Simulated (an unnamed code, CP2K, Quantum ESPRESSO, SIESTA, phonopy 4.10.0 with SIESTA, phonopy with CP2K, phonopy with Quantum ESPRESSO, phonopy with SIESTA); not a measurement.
# PbO2 (P-6m2): zone-centre modes from displaced atoms, part 2 of 2

Aim: the zone-centre modes of PbO2 (P-6m2) from the forces on displaced atoms, in more than one program.

Quantum ESPRESSO 7.5; DFT LDA, scalar-relativistic, plane waves, PseudoDojo norm-conserving pseudopotentials (first level; the others are named where they enter).

So far, highest optical zone-centre mode (no LO-TO term) (cm⁻¹): step 5 (from forces to phonons, Quantum ESPRESSO LDA (own cell)) 550; step 8 (from forces to phonons, CP2K LDA DZVP-MOLOPT-SR-GTH) 563.

### 11. Displaced cells, SIESTA LDA TZP (own cell)

File forces.py:

```python
import os
import numpy as np
from ase.io import read, write
from ase.units import Rydberg
from ase.calculators.siesta import Siesta
from ase.calculators.siesta.parameters import Species
from glob import glob

def calculator(label):
    return Siesta(label='siesta', directory=label, command='mpirun -n 2 siesta < PREFIX.fdf > PREFIX.out', xc='PW92', basis_set='TZP',
                  energy_shift=0.002 * Rydberg, mesh_cutoff=800 * Rydberg, spin='non-polarized', pseudo_path=os.path.abspath('pseudo'), symlink_pseudos=True,
                  species=[Species(symbol=e, basis_set='TZP', pseudopotential=e + '.psml') for e in ['Pb', 'O']],
                  fdf_arguments={'kgrid.MonkhorstPack': ['15 0 0 0.0', '0 15 0 0.0', '0 0 1 0.0'], 'SCF.DM.Tolerance': 1e-6, 'MaxSCFIterations': 200, 'SCF.MustConverge': True,
                                 'ElectronicTemperature': '0.1 eV', 'SCF.Mixer.Weight': 0.2, 'SCF.Mixer.History': 8, 'Diag.ParallelOverK': True,
                                 'Grid.CellSampling': ['0.5 0.5 0.0', '0.5 0.0 0.5', '0.0 0.5 0.5']})

forces = []
for name in sorted(glob('POSCAR-*')):
    atoms = read(name, format='vasp')
    atoms.calc = calculator(name.replace('POSCAR', 'disp'))
    forces.append(atoms.get_forces())
    print(name, 'energy', round(atoms.get_potential_energy(), 6), 'eV  largest force', round(float(abs(forces[-1]).max()), 5), 'eV/A', flush=True)
np.save('forces.npy', np.array(forces))
```

File POSCAR:

```
Pb O 
 1.0000000000000000
     3.2366026652681641    0.0000000000000000    0.0000000000000000
    -1.6183013076340818    2.8029801445124094    0.0000000000000000
     0.0000000000000000    0.0000000000000000   20.0000000000000000
 Pb  O  
   1   2
Direct
  0.3333333333333334  0.6666666666666667  0.5000000000000000
  0.6666666666666667  0.3333333333333334  0.5636254000000002
  0.6666666666666667  0.3333333333333334  0.4363746000000000
```

File displace.py:

```python
import phonopy
from phonopy.interface.calculator import read_crystal_structure, write_supercells_with_displacements

cell, info = read_crystal_structure('POSCAR', interface_mode='vasp')
ph = phonopy.Phonopy(cell, supercell_matrix=[1, 1, 1], primitive_matrix='P')
ph.generate_displacements(distance=0.02)
write_supercells_with_displacements('vasp', ph.supercell, ph.supercells_with_displacements)
ph.save('phonopy_disp.yaml')
print(len(ph.supercells_with_displacements), 'displaced supercells of', len(ph.supercell), 'atoms')
```

Started as:

```console
> python displace.py
> python forces.py
```

Numbers from this step:

- net force left over, by displaced cell: 1.10e-4, 0.00109, 7.10e-4 eV/Å

The largest force components lie between 0.26 and 0.39 eV/Å.

### 12. From forces to phonons, SIESTA LDA TZP (own cell)

File phonons.py:

```python
import numpy as np
import phonopy

ph = phonopy.load('phonopy_disp.yaml', produce_fc=False, is_nac=False)
f = np.load('forces.npy')
ph.forces = f - f.mean(axis=1, keepdims=True)
ph.produce_force_constants()
ph.symmetrize_force_constants()
ph.run_qpoints([[0, 0, 0]])
print('THz', np.round(ph.qpoints.frequencies[0], 3))
ph.set_irreps([0, 0, 0], degeneracy_tolerance=0.05)
ph.show_irreps()
```

Started as:

```console
> python phonons.py
```

Worked out from the results:

* highest optical zone-centre mode (no LO-TO term): 542.3 cm⁻¹
* lowest optical zone-centre mode: 88.82 cm⁻¹

No LO-TO term; unit eigenvectors of the mass-weighted matrix. Modes at Γ, with each element's share of the kinetic energy:

```
mode  frequency (cm⁻¹)  Pb %  O %
   1               0.0    87   13
   2               0.0    87   13
   3               0.0    87   13
   4              88.8     0  100
   5              88.8     0  100
   6             313.4    13   87
   7             313.4    13   87
   8             439.6    13   87
   9             542.3     0  100
```

Displacements in mode 4 (88.8 cm⁻¹), the largest set to 1:
```
Pb1  0.00  0.00  0.00
O2  -0.27 -1.00  0.00
O3   0.27  1.00  0.00
```

Displacements in mode 6 (313.4 cm⁻¹), the largest set to 1:
```
Pb1 -0.04 -0.15  0.00
O2   0.27  1.00  0.00
O3   0.27  1.00  0.00
```

The highest optical mode goes from 550 cm⁻¹ in the first level to 542 cm⁻¹, in a cell 1.8 % larger, which alone would push it that way.

### 13. The two compared: Quantum ESPRESSO LDA PseudoDojo 72 (own cell) and SIESTA LDA TZP (own cell)

Modes are paired by rank here, not by symmetry.

Worked out from the results:

| Property | Result |
| --- | --- |
| root-mean-square difference | 25.8 cm⁻¹ |
| largest difference | 43.43 cm⁻¹ |

Mode numbers are those of the first run; the acoustic modes at Γ are left out. Frequencies side by side, by row:

```
q (reciprocal lattice)  mode  Quantum ESPRESSO LDA PseudoDojo 72 (own cell) (cm⁻¹)  SIESTA LDA TZP (own cell) (cm⁻¹)
                 0 0 0     4                                                 45.39                             88.82
                 0 0 0     5                                                 45.39                             88.82
                 0 0 0     6                                                 304.6                             313.4
                 0 0 0     7                                                 304.6                             313.4
                 0 0 0     8                                                 437.4                             439.6
                 0 0 0     9                                                 550.4                             542.3
```

The largest difference on the solved modes is 43.4 cm⁻¹, 7.9 % of the first level's highest frequency, between 45 and 89 cm⁻¹ as paired by rank.

### 14. All levels side by side

Results are set side by side.

Optical modes at the zone centre, no LO-TO term. Levels:

```
                                        level  volume (Å³/atom)  highest (cm⁻¹)  median (cm⁻¹)  lowest optical (cm⁻¹)  imaginary modes
Quantum ESPRESSO LDA PseudoDojo 72 (own cell)             59.39           550.4          304.6                   45.4                0
             CP2K LDA DZVP-MOLOPT-SR-GTH 1200             59.39           562.9          291.4                 -116.7                2
                    SIESTA LDA TZP (own cell)             60.48           542.3          313.4                   88.8                0
```

The highest mode spans 542.3 to 562.9 cm⁻¹ over the rows.

### 15. Summary of results

| Item | Value |
| --- | --- |
| space group after relaxation | P-6m2 |
| highest and lowest optical mode, Quantum ESPRESSO LDA PseudoDojo 72 (own cell) | 550 and 45 cm⁻¹ |
| highest and lowest optical mode, CP2K LDA DZVP-MOLOPT-SR-GTH 1200 | 563 and -117 cm⁻¹ |
| highest and lowest optical mode, SIESTA LDA TZP (own cell) | 542 and 89 cm⁻¹ |
| highest optical zone-centre mode (no LO-TO term) (first level) | 550.4 cm⁻¹ |

What this shows: With Quantum ESPRESSO LDA the optical modes of PbO2 at the zone centre run from 45 to 550 cm⁻¹, so it is stable at Γ. In the first level's cell, CP2K LDA DZVP-MOLOPT-SR-GTH 1200 misses Quantum ESPRESSO LDA PseudoDojo 72 by 17 % of its highest frequency (root mean square). Each in its own relaxed cell, SIESTA LDA TZP misses Quantum ESPRESSO LDA PseudoDojo 72 by 4.7 % of its highest frequency (root mean square). CP2K LDA DZVP-MOLOPT-SR-GTH 1200 and SIESTA LDA TZP (own cell) stand 22 % apart by the same measure. Imaginary modes count as negative numbers here; near zero a small change of the force constants moves a frequency far, so these shares overstate differences in soft modes and another measure could rank the levels otherwise. Where modes are paired by rank, a crossing of modes can hide larger changes than these shares show. Only CP2K LDA DZVP-MOLOPT-SR-GTH 1200 has imaginary modes at the zone centre. These are harmonic frequencies at zero temperature: anharmonic shifts and linewidths and thermal expansion are left out. Spin-orbit coupling is left out, which can matter for the heavy elements here. The sheet is repeated along c with vacuum between and no cut of the Coulomb interaction. The functional closes or nearly closes the gap here, so the crystal was run with smearing as for a metal, whatever it is in nature. The unnamed code's run uses PAW files made for PBE under another functional. The sheet was typed on a prototype. The electrons are smeared by 0.0999611 and 0.1 eV in the forces, which acts like an electron temperature; in a metal or semimetal, modes can move by several per cent with it and with the k mesh.

[Host names and launcher messages were left out of these logs when they were recorded.]

[Logs are printed without paths, hosts, clocks, repeated set-up lines and the standing remarks that a program may print on its own settings, such as how far it seeks lower states.]

[Hosts, paths, dates, database ids (printed as entryN), source tags and the programs' standing remarks are cut or masked in the printed files.]
